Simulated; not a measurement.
# B on Ir(100): change of the work function

How does B on the hollow site change the work function of Ir(100) as the layer fills?

Method: plane-wave DFT, PBE, built-in PAW, in the first sound run; inputs show where later runs differ.

Report form: the programs' logs are mostly left out.

**1. The starting structure**

The cell holds 4 atoms: 4 Ir. Cell: a = 2.715 Å, b = 2.715 Å, c = 23.760 Å, α = 90.0°, β = 90.0°, γ = 90.0°. Vacuum lies along c.

**2. The clean slab**

The bare slab comes first, as the zero from which every change is counted. The two lowest layers are held at bulk places and the upper ones relax. The dipole correction removes the false field that a one-sided slab makes across the periodic vacuum, so each face gets a flat vacuum level of its own.

input.yaml reads:

```yaml
crystal:
  lattice:
    - [2.7152900398, 0.0, 0.0]
    - [0.0, 2.7152900398, 0.0]
    - [0.0, 0.0, 23.76]
  atoms:
    - { symbol: Ir, position: [0.5, 0.5, 0.3787878788] }
    - { symbol: Ir, position: [0.0, 0.0, 0.4595959596] }
    - { symbol: Ir, position: [0.5, 0.5, 0.5404040404] }
    - { symbol: Ir, position: [0.0, 0.0, 0.6212121212] }
kpoints:
  mp_grid: { grid: [11, 11, 1] }
hamiltonian:
  xc: pbe
scf:
  occupations: { method: fermi_dirac, width: 0.1 }
  convergence: { dr2_threshold: 1.0e-08 }
efield:
  axis: 3
  dipole_correction: true
  ramp_position: 0.97
  ramp_width: 0.06
relax:
  f_tol: 0.02
  max_steps: 60
  constraints: [{ sites: [0, 1] }]
output:
  write_potential: true
  write_density: true
  volumetric_format: npy
```

Started as:

```bash
dft run input.yaml --threads 4 --pin off --max-ram 12288MiB --backend cpu --events-out ev --progress --plain --runs-dir out
```

The job ended after 21 s (4 threads of Arm Neoverse V1, shared host; peak memory 0.49 GiB).

Step by step:

| step | energy less that of the first step (eV) | largest force component (eV/Å) |
| --- | --- | --- |
| 1 | 0.0000 | 0.8575 |
| 2 | -0.0087 | 0.6937 |
| 3 | -0.0251 | 0.0340 |
| 4 | -0.0250 | 0.0285 |
| 5 | -0.0252 | 0.0003 |

Relaxation step 4 was tried and not accepted.

Forces are held to the 8 operations that the run works with; a distortion that breaks them can't arise in this run.

The atoms that moved most (Å):

| atom | dx | dy | dz | length |
| --- | --- | --- | --- | --- |
| Ir3 | 0.000 | 0.000 | 0.048 | 0.048 |
| Ir4 | 0.000 | 0.000 | -0.017 | 0.017 |

The relaxed structure:

```cif
data_structure
_symmetry_space_group_name_H-M 'P 1'
_symmetry_Int_Tables_number 1
_cell_length_a 2.7153
_cell_length_b 2.7153
_cell_length_c 23.7600
_cell_angle_alpha 90.000
_cell_angle_beta 90.000
_cell_angle_gamma 90.000
_cell_volume 175.18
loop_
_atom_site_label
_atom_site_type_symbol
_atom_site_fract_x
_atom_site_fract_y
_atom_site_fract_z
_atom_site_occupancy
Ir1 Ir 0.50000 0.50000 0.37879 1
Ir2 Ir 0.00000 0.00000 0.45960 1
Ir3 Ir 0.50000 0.50000 0.54241 1
Ir4 Ir 0.00000 0.00000 0.62052 1
```

This step gave:

```yaml
energy_at_zero_smearing: -47738.4925 eV
work_function_upper_face: 5.562 eV
dipole_along_the_normal: 4.34e-4 e·Å
```

Running mean over 1.92 Å of the planar mean; the ramp of the sawtooth is left out. Table of electron's electrostatic potential energy less the Fermi level by z:

| z (Å) | electron's electrostatic potential energy less the Fermi level (eV) |
| --- | --- |
| 3.0 | 5.57 |
| 3.5 | 5.57 |
| 4.0 | 5.57 |
| 4.5 | 5.57 |
| 5.0 | 5.57 |
| 5.5 | 5.56 |
| 6.0 | 5.52 |
| 6.5 | 5.36 |
| 7.0 | 4.75 |
| 7.5 | 2.22 |
| 8.0 | -3.50 |
| 8.5 | -9.50 |
| 9.0 | -12.3 |
| 9.5 | -13.0 |
| 10.0 | -13.2 |
| 10.5 | -13.3 |
| 11.0 | -13.3 |
| 11.5 | -13.1 |
| 12.0 | -13.0 |
| 12.5 | -13.3 |
| 13.0 | -13.7 |
| 13.5 | -14.0 |
| 14.0 | -13.9 |
| 14.5 | -13.2 |
| 15.0 | -11.5 |
| 15.5 | -6.72 |
| 16.0 | -0.288 |
| 16.5 | 3.91 |
| 17.0 | 5.14 |
| 17.5 | 5.46 |
| 18.0 | 5.53 |
| 18.5 | 5.55 |
| 19.0 | 5.56 |
| 19.5 | 5.56 |
| 20.0 | 5.56 |
| 20.5 | 5.56 |

The relaxation took 5 steps and lowered the energy by 0.025 eV; the largest force on the free atoms ends at 3.1e-4 eV/Å.

The work function of the upper face is 5.56 eV.

**3. Adsorbate added, k-mesh 4×4×1, coverage 0.111 ML**

System of this step: BIr36 (B/Ir(100)). The cell holds 37 atoms: 36 Ir and 1 B. Cell: a = 8.146 Å, b = 8.146 Å, c = 24.917 Å, α = 90.0°, β = 90.0°, γ = 90.0°. Vacuum lies along c.

The clean slab as it ended is repeated in the plane and the adsorbate is set on one face; the cell's size fixes the coverage, and the k-mesh shrinks with it to keep the sampling density about even. Adsorbate and upper layers relax, since the dipole depends on the height.

input.yaml reads:

```yaml
crystal:
  lattice:
    - [8.1458701194, 0.0, 0.0]
    - [0.0, 8.1458701194, 0.0]
    - [0.0, 0.0, 24.9165581171]
  atoms:
    - { symbol: Ir, position: [0.1666666667, 0.1666666667, 0.361205587] }
    - { symbol: Ir, position: [0.0, 0.0, 0.4382627789] }
    - { symbol: Ir, position: [0.1666666667, 0.1666666667, 0.5172292267] }
    - { symbol: Ir, position: [0.0, 0.0, 0.5917143596] }
    - { symbol: Ir, position: [0.1666666667, 0.5, 0.361205587] }
    - { symbol: Ir, position: [0.0, 0.3333333333, 0.4382627789] }
    - { symbol: Ir, position: [0.1666666667, 0.5, 0.5172292267] }
    - { symbol: Ir, position: [0.0, 0.3333333333, 0.5917143596] }
[... 25 atom lines left out ...]
    - { symbol: Ir, position: [0.6666666667, 0.6666666667, 0.4382627789] }
    - { symbol: Ir, position: [0.8333333333, 0.8333333333, 0.5172292267] }
    - { symbol: Ir, position: [0.6666666667, 0.6666666667, 0.5917143596] }
    - { symbol: B, position: [0.1666666667, 0.1666666667, 0.638794413] }
kpoints:
  mp_grid: { grid: [4, 4, 1] }
hamiltonian:
  xc: pbe
scf:
  occupations: { method: fermi_dirac, width: 0.1 }
  convergence: { dr2_threshold: 1.0e-08 }
efield:
  axis: 3
  dipole_correction: true
  ramp_position: 0.97
  ramp_width: 0.06
relax:
  f_tol: 0.02
  max_steps: 60
  constraints:
    - { sites: [0, 1, 4, 5, 8, 9, 12, 13, 16, 17, 20, 21, 24, 25, 28, 29, 32, 33] }
output:
  bader: true
  write_potential: true
  write_density: true
  volumetric_format: npy
```

Elapsed: 18 min, on 4 threads; peak memory 8.7 GiB.

The steps of the relaxation:

| step | energy less that of the first step (eV) | largest force component (eV/Å) |
| --- | --- | --- |
| 1 | 0.0000 | 2.6756 |
| 2 | -0.5437 | 1.0203 |
| 3 | -0.6298 | 0.1804 |
| 4 | -0.6416 | 0.1633 |
| 5 | -0.6446 | 0.0403 |
| 6 | -0.6450 | 0.0111 |

The run keeps the 8 symmetry operations that it works with, so distortions that break them were not tested.

The atoms that moved most (Å):

| atom | dx | dy | dz | length |
| --- | --- | --- | --- | --- |
| B37 | 0.000 | 0.000 | -0.428 | 0.428 |
| Ir20 | 0.042 | 0.042 | 0.071 | 0.092 |
| Ir16 | 0.042 | -0.042 | 0.071 | 0.092 |
| Ir8 | -0.042 | 0.042 | 0.071 | 0.092 |
| Ir4 | -0.042 | -0.042 | 0.071 | 0.092 |
| Ir3 | 0.000 | 0.000 | -0.024 | 0.024 |
| Ir19 | 0.003 | 0.003 | -0.018 | 0.018 |
| Ir31 | -0.003 | 0.003 | -0.018 | 0.018 |

Final coordinates:

```cif
data_structure
_symmetry_space_group_name_H-M 'P 1'
_symmetry_Int_Tables_number 1
_cell_length_a 8.1459
_cell_length_b 8.1459
_cell_length_c 24.9166
_cell_angle_alpha 90.000
_cell_angle_beta 90.000
_cell_angle_gamma 90.000
_cell_volume 1653.34
loop_
_atom_site_label
_atom_site_type_symbol
_atom_site_fract_x
_atom_site_fract_y
_atom_site_fract_z
_atom_site_occupancy
Ir1 Ir 0.16667 0.16667 0.36121 1
Ir2 Ir 0.00000 0.00000 0.43826 1
Ir3 Ir 0.16667 0.16667 0.51625 1
Ir4 Ir 0.99486 0.99486 0.59455 1
Ir5 Ir 0.16667 0.50000 0.36121 1
Ir6 Ir 0.00000 0.33333 0.43826 1
Ir7 Ir 0.16667 0.50004 0.51703 1
Ir8 Ir 0.99486 0.33847 0.59455 1
Ir9 Ir 0.16667 0.83333 0.36121 1
Ir10 Ir 0.00000 0.66667 0.43826 1
Ir11 Ir 0.16667 0.83330 0.51703 1
Ir12 Ir 0.99981 0.66667 0.59126 1
Ir13 Ir 0.50000 0.16667 0.36121 1
Ir14 Ir 0.33333 0.00000 0.43826 1
Ir15 Ir 0.50004 0.16667 0.51703 1
Ir16 Ir 0.33847 0.99486 0.59455 1
Ir17 Ir 0.50000 0.50000 0.36121 1
Ir18 Ir 0.33333 0.33333 0.43826 1
Ir19 Ir 0.50040 0.50040 0.51653 1
Ir20 Ir 0.33847 0.33847 0.59455 1
Ir21 Ir 0.50000 0.83333 0.36121 1
Ir22 Ir 0.33333 0.66667 0.43826 1
Ir23 Ir 0.50040 0.83293 0.51653 1
Ir24 Ir 0.33353 0.66667 0.59126 1
Ir25 Ir 0.83333 0.16667 0.36121 1
Ir26 Ir 0.66667 0.00000 0.43826 1
Ir27 Ir 0.83330 0.16667 0.51703 1
Ir28 Ir 0.66667 0.99981 0.59126 1
Ir29 Ir 0.83333 0.50000 0.36121 1
Ir30 Ir 0.66667 0.33333 0.43826 1
Ir31 Ir 0.83293 0.50040 0.51653 1
Ir32 Ir 0.66667 0.33353 0.59126 1
Ir33 Ir 0.83333 0.83333 0.36121 1
Ir34 Ir 0.66667 0.66667 0.43826 1
Ir35 Ir 0.83293 0.83293 0.51653 1
Ir36 Ir 0.66667 0.66667 0.59111 1
B37 B 0.16667 0.16667 0.62163 1
```

Numbers from this step:

```
energy at zero smearing        : -429803.9756 eV
work function, upper face      : 5.624 eV
work function, lower face      : 5.560 eV
dipole along the normal        : -0.02344 e·Å
step between the vacuum levels : 0.06393 eV
```

Running mean over 1.92 Å of the planar mean; the ramp of the sawtooth is left out. The electron's electrostatic potential energy less the Fermi level by z:

z (Å), electron's electrostatic potential energy less the Fermi level (eV) and a bar from the least value:
```
      3.5        5.6 ##############################
      4.0        5.6 ##############################
      4.5        5.6 ##############################
      5.0        5.6 ##############################
      5.5        5.5 ##############################
      6.0        5.5 ##############################
      6.5        5.4 ##############################
      7.0        4.7 #############################
      7.5        2.2 #########################
      8.0       -3.5 ################
      8.5       -9.5 ######
      9.0      -12.3 ##
      9.5      -13.0 #
     10.0      -13.2 #
     10.5      -13.3 
     11.0      -13.4 
     11.5      -13.2 #
     12.0      -13.1 #
     12.5      -13.3 #
     13.0      -13.5 
     13.5      -13.6 
     14.0      -13.6 
     14.5      -13.3 
     15.0      -12.1 ##
     15.5       -7.7 #########
     16.0       -1.1 ###################
     16.5        3.5 ###########################
     17.0        5.1 #############################
     17.5        5.5 ##############################
     18.0        5.6 ##############################
     18.5        5.6 ##############################
     19.0        5.6 ##############################
     19.5        5.6 ##############################
     20.0        5.6 ##############################
     20.5        5.6 ##############################
     21.0        5.6 ##############################
     21.5        5.6 ##############################
```

The relaxation took 6 steps and lowered the energy by 0.64 eV; the largest force on the free atoms ends at 0.011 eV/Å.

The covered face has 5.62 eV, +0.06 eV against the clean one; the bare back face has moved by -0.01 eV, a measure of how thin the slab is.

**4. Adsorbate added, k-mesh 6×6×1, coverage 0.25 ML**

System of this step: BIr16 (B/Ir(100)). The cell holds 17 atoms: 16 Ir and 1 B. Cell: a = 5.431 Å, b = 5.431 Å, c = 24.917 Å, α = 90.0°, β = 90.0°, γ = 90.0°. Vacuum lies along c.

Another coverage, to see how the dipoles act on each other as their distance changes.

input.yaml reads:

```yaml
crystal:
  lattice:
    - [5.4305800796, 0.0, 0.0]
    - [0.0, 5.4305800796, 0.0]
    - [0.0, 0.0, 24.9165581171]
  atoms:
    - { symbol: Ir, position: [0.25, 0.25, 0.361205587] }
    - { symbol: Ir, position: [0.0, 0.0, 0.4382627789] }
    - { symbol: Ir, position: [0.25, 0.25, 0.5172292267] }
    - { symbol: Ir, position: [0.0, 0.0, 0.5917143596] }
    - { symbol: Ir, position: [0.25, 0.75, 0.361205587] }
    - { symbol: Ir, position: [0.0, 0.5, 0.4382627789] }
    - { symbol: Ir, position: [0.25, 0.75, 0.5172292267] }
    - { symbol: Ir, position: [0.0, 0.5, 0.5917143596] }
    - { symbol: Ir, position: [0.75, 0.25, 0.361205587] }
    - { symbol: Ir, position: [0.5, 0.0, 0.4382627789] }
    - { symbol: Ir, position: [0.75, 0.25, 0.5172292267] }
    - { symbol: Ir, position: [0.5, 0.0, 0.5917143596] }
    - { symbol: Ir, position: [0.75, 0.75, 0.361205587] }
    - { symbol: Ir, position: [0.5, 0.5, 0.4382627789] }
    - { symbol: Ir, position: [0.75, 0.75, 0.5172292267] }
    - { symbol: Ir, position: [0.5, 0.5, 0.5917143596] }
    - { symbol: B, position: [0.25, 0.25, 0.638794413] }
kpoints:
  mp_grid: { grid: [6, 6, 1] }
hamiltonian:
  xc: pbe
scf:
  occupations: { method: fermi_dirac, width: 0.1 }
  convergence: { dr2_threshold: 1.0e-08 }
efield:
  axis: 3
  dipole_correction: true
  ramp_position: 0.97
  ramp_width: 0.06
relax:
  f_tol: 0.02
  max_steps: 60
  constraints: [{ sites: [0, 1, 4, 5, 8, 9, 12, 13] }]
output:
  bader: true
  dos: { projected: true, e_range: [-8, 4] }
  write_potential: true
  write_density: true
  volumetric_format: npy
  elf: true
```

Wall time 4.3 min (4 threads); peak memory 3.1 GiB; 17 min of CPU time.

The steps of the relaxation:

| step | energy less that of the first step (eV) | largest force component (eV/Å) |
| --- | --- | --- |
| 1 | 0.0000 | 2.6412 |
| 2 | -0.5058 | 0.8243 |
| 3 | -0.5681 | 0.1847 |
| 4 | -0.5796 | 0.0495 |
| 5 | -0.5803 | 0.0154 |

The run keeps the 8 symmetry operations that it works with, so distortions that break them were not tested.

The atoms that moved most (Å):

| atom | dx | dy | dz | length |
| --- | --- | --- | --- | --- |
| B17 | 0.000 | 0.000 | -0.383 | 0.383 |
| Ir4 | -0.027 | -0.027 | 0.051 | 0.064 |
| Ir12 | 0.027 | -0.027 | 0.051 | 0.064 |
| Ir8 | -0.027 | 0.027 | 0.051 | 0.064 |
| Ir16 | 0.027 | 0.027 | 0.051 | 0.064 |
| Ir15 | 0.000 | 0.000 | -0.059 | 0.059 |
| Ir3 | 0.000 | 0.000 | -0.024 | 0.024 |
| Ir11 | 0.000 | 0.000 | -0.009 | 0.009 |

Final coordinates:

```xyz
17
Lattice="5.4306 0.0000 0.0000 0.0000 5.4306 0.0000 0.0000 0.0000 24.9166" Properties=species:S:1:pos:R:3
Ir    1.3576    1.3576    9.0000
Ir    0.0000    0.0000   10.9200
Ir    1.3576    1.3576   12.8640
Ir   -0.0273   -0.0273   14.7949
Ir    1.3576    4.0729    9.0000
Ir    0.0000    2.7153   10.9200
Ir    1.3576    4.0729   12.8784
Ir   -0.0273    2.7425   14.7949
Ir    4.0729    1.3576    9.0000
Ir    2.7153    0.0000   10.9200
Ir    4.0729    1.3576   12.8784
Ir    2.7425   -0.0273   14.7949
Ir    4.0729    4.0729    9.0000
Ir    2.7153    2.7153   10.9200
Ir    4.0729    4.0729   12.8287
Ir    2.7425    2.7425   14.7949
B     1.3576    1.3576   15.5339
```

This step gave:

```
energy at zero smearing        : -191111.4425 eV
work function, upper face      : 5.686 eV
work function, lower face      : 5.546 eV
dipole along the normal        : -0.02277 e·Å
step between the vacuum levels : 0.1397 eV
```

The density of states has structure finer than the step of the table below, so its rows give means over 0.25 eV, whole bins alone (the curve runs from -8 to 1.98 eV). Peaks (eV: height): -4.540: 38.0, -3.460: 42.5, -3.370: 43.6, -3.250: 39.7, -3.130: 37.0, -1.920: 42.1, 0.870: 35.2.

Table of density of states by energy, zero at the Fermi level; means over each step:

| energy (eV) | density of states (states/eV a cell) |
| --- | --- |
| -7.75 | 4.32 |
| -7.50 | 7.52 |
| -7.25 | 8.45 |
| -7.00 | 10.5 |
| -6.75 | 14.2 |
| -6.50 | 17.9 |
| -6.25 | 18.2 |
| -6.00 | 18.0 |
| -5.75 | 15.6 |
| -5.50 | 14.4 |
| -5.25 | 16.9 |
| -5.00 | 15.7 |
| -4.75 | 14.9 |
| -4.50 | 24.7 |
| -4.25 | 19.7 |
| -4.00 | 16.8 |
| -3.75 | 15.9 |
| -3.50 | 30.2 |
| -3.25 | 28.5 |
| -3.00 | 20.2 |
| -2.75 | 14.1 |
| -2.50 | 16.8 |
| -2.25 | 21.2 |
| -2.00 | 28.6 |
| -1.75 | 18.6 |
| -1.50 | 19.4 |
| -1.25 | 19.8 |
| -1.00 | 22.5 |
| -0.75 | 22.4 |
| -0.50 | 20.6 |
| -0.25 | 20.8 |
| 0.00 | 21.2 |
| 0.25 | 19.9 |
| 0.50 | 16.7 |
| 0.75 | 23.8 |
| 1.00 | 20.2 |
| 1.25 | 11.8 |
| 1.50 | 9.02 |
| 1.75 | 5.91 |

Projected DOS per atom over height of the atomic layer and energy from the Fermi level. Layers: Ir4 Ir4 Ir4 Ir4 B from below.

Values in states/eV, 22 rows by 5 columns, each cell a mean:
```
0.39 0.27 0.29 0.28 0.41
0.62 0.67 0.69 0.60 0.36
1.37 1.59 1.50 0.99 0.27
1.18 1.09 1.10 1.00 0.24
1.65 1.08 1.02 1.37 0.21
1.80 0.95 0.90 1.35 0.35
1.81 0.97 1.07 1.48 0.38
1.27 0.97 0.99 1.42 0.39
2.23 1.03 1.15 1.51 0.45
1.45 0.75 0.74 1.73 0.38
1.20 0.59 0.61 0.87 0.25
1.82 2.02 1.89 1.61 0.38
1.04 1.13 1.28 1.23 0.45
0.92 1.16 1.28 1.13 0.83
1.07 1.13 1.20 1.31 0.67
0.92 1.09 1.01 1.00 0.20
0.69 1.05 0.92 0.81 0.20
0.82 1.55 1.20 0.75 0.30
0.62 1.53 1.48 0.68 0.35
0.37 1.09 1.17 0.43 0.19
0.21 0.72 0.82 0.34 0.19
0.10 0.31 0.37 0.13 0.12
```
Columns: height of the atomic layer (Å) from 9 to 15.5 (not evenly spaced); rows upwards: energy from the Fermi level (eV) from -7.96 to 1.95.

Valence density in the ca plane at fractional y = 0.250, with atoms of Ir and B within 0.2 Å of it. It is the smooth field of the valence electrons, not physical close to the nuclei.

Values in e/Å³, 8 rows by 16 columns, each cell a mean:
```
0.1 0.8 1.2 0.3 0.3 1.1 0.9 0.3 0.2 0.0 0.0 0.0 0.0 0.0 0.0 0.0
0.1 4.0 5.5 0.4 0.3 5.2 4.4 0.3 0.1 0.0 0.0 0.0 0.0 0.0 0.0 0.0
0.1 3.0 4.3 0.3 0.3 4.0 3.4 0.3 0.1 0.0 0.0 0.0 0.0 0.0 0.0 0.0
0.0 0.5 0.6 0.4 0.4 0.6 0.5 0.3 0.3 0.0 0.0 0.0 0.0 0.0 0.0 0.0
0.1 0.8 1.2 0.3 0.3 1.1 0.9 0.4 0.5 0.1 0.0 0.0 0.0 0.0 0.0 0.0
0.1 4.0 5.5 0.4 0.3 5.3 4.3 0.4 0.5 0.2 0.0 0.0 0.0 0.0 0.0 0.0
0.1 3.0 4.3 0.3 0.3 4.1 3.3 0.4 0.6 0.2 0.0 0.0 0.0 0.0 0.0 0.0
0.0 0.5 0.6 0.4 0.4 0.6 0.5 0.4 0.4 0.1 0.0 0.0 0.0 0.0 0.0 0.0
```
Columns run along c (16.0 Å, from fractional 0.29 to 0.93 of the cell), rows up along a (5.4 Å). Atoms in or near the plane, at fractional coordinates: Ir at (0.36, 0.25), Ir at (0.52, 0.25), Ir at (0.36, 0.75), Ir at (0.52, 0.75), B at (0.62, 0.25).

ELF in the ca plane at fractional y = 0.250, with atoms of Ir and B within 0.2 Å of it. It is the smooth field of the valence electrons, not physical close to the nuclei.

Ten even steps from '0' (0.00) to '9' (0.71), each cell a mean:
```
12344433444444344334445543210000000000000000
12346875433343478644334332100000000000000000
12369888432234788963322221000000000000000000
12479678532234885973322211000000000000000000
12358996432233689853333321100000000000000000
12345553344444345434444432100000000000000000
12455543444444444443345554310000000000000000
12344433344444344333346887531000000000000000
12346875433343478633468999741000000000000000
12369888432234788963354237742000000000000000
12479678532234886973352016742000000000000000
12358996432334689843467678742000000000000000
12345553344444345433357998631000000000000000
12455543444444444433345666421000000000000000
```
Columns run along c (16.0 Å, from fractional 0.29 to 0.93 of the cell), rows up along a (5.4 Å). Atoms in or near the plane, at fractional coordinates: Ir at (0.36, 0.25), Ir at (0.52, 0.25), Ir at (0.36, 0.75), Ir at (0.52, 0.75), B at (0.62, 0.25).

Electrostatic potential energy in the ca plane at fractional y = 0.250, with atoms of Ir and B within 0.2 Å of it. With pseudopotentials it is smooth inside the atoms' cores, unlike the true potential.

Ten even steps from '0' (-62 eV) to '9' (10 eV), each cell a mean:
```
99998788998899887889999999999999999999999999
99975336899998632479999999999999999999999999
99851003799997300058999999999999999999999999
99850002799997200048999999999999999999999999
99962014899998510268999999999999999999999999
99987567899999865689999999999999999999999999
99999889998899988899989999999999999999999999
99998788998899887889988999999999999999999999
99975336899998632479987779999999999999999999
99851003799997300158984137999999999999999999
99850002799997200048973017999999999999999999
99962014899998410268986458999999999999999999
99987567899999865689988889999999999999999999
99999889998899988899989999999999999999999999
```
Columns run along c (16.0 Å, from fractional 0.29 to 0.93 of the cell; values clipped at the 3rd and 97th percentile), rows up along a (5.4 Å). Atoms in or near the plane, at fractional coordinates: Ir at (0.36, 0.25), Ir at (0.52, 0.25), Ir at (0.36, 0.75), Ir at (0.52, 0.75), B at (0.62, 0.25).

The relaxation took 5 steps and lowered the energy by 0.58 eV; the largest force on the free atoms ends at 0.015 eV/Å.

By hand: a sheet of dipoles makes a step −p/(ε₀A) in the electron's potential. With e/ε₀ = 180.95 V·Å, p = -0.02277 e·Å and A = 29.49 Å², that is −180.95 × (-0.02277) / 29.49 = +0.140 eV, and the two vacuum levels of the run differ by +0.140 eV.

The covered face has 5.69 eV, +0.12 eV against the clean one; the bare back face has moved by -0.03 eV, a measure of how thin the slab is.

[end of part 1 of 2]

[Logs are printed without paths, hosts, clocks, repeated set-up lines and the standing remarks that a program may print on its own settings, such as how far it seeks lower states.]

[Hosts, paths, dates, database ids (printed as entryN), source tags and the programs' standing remarks are cut or masked in the printed files.]

[Maps of the electrostatic potential energy from the program leave out the sawtooth potential of an applied field or a dipole correction, so their vacuum need not be flat; planar profiles and work functions include it.]

[The density of states shown here was stored with 400 of the rows of the run's finer table, so its peaks can read low, often by over a quarter, or be missed, and its means over a window can be off by a tenth or more.]
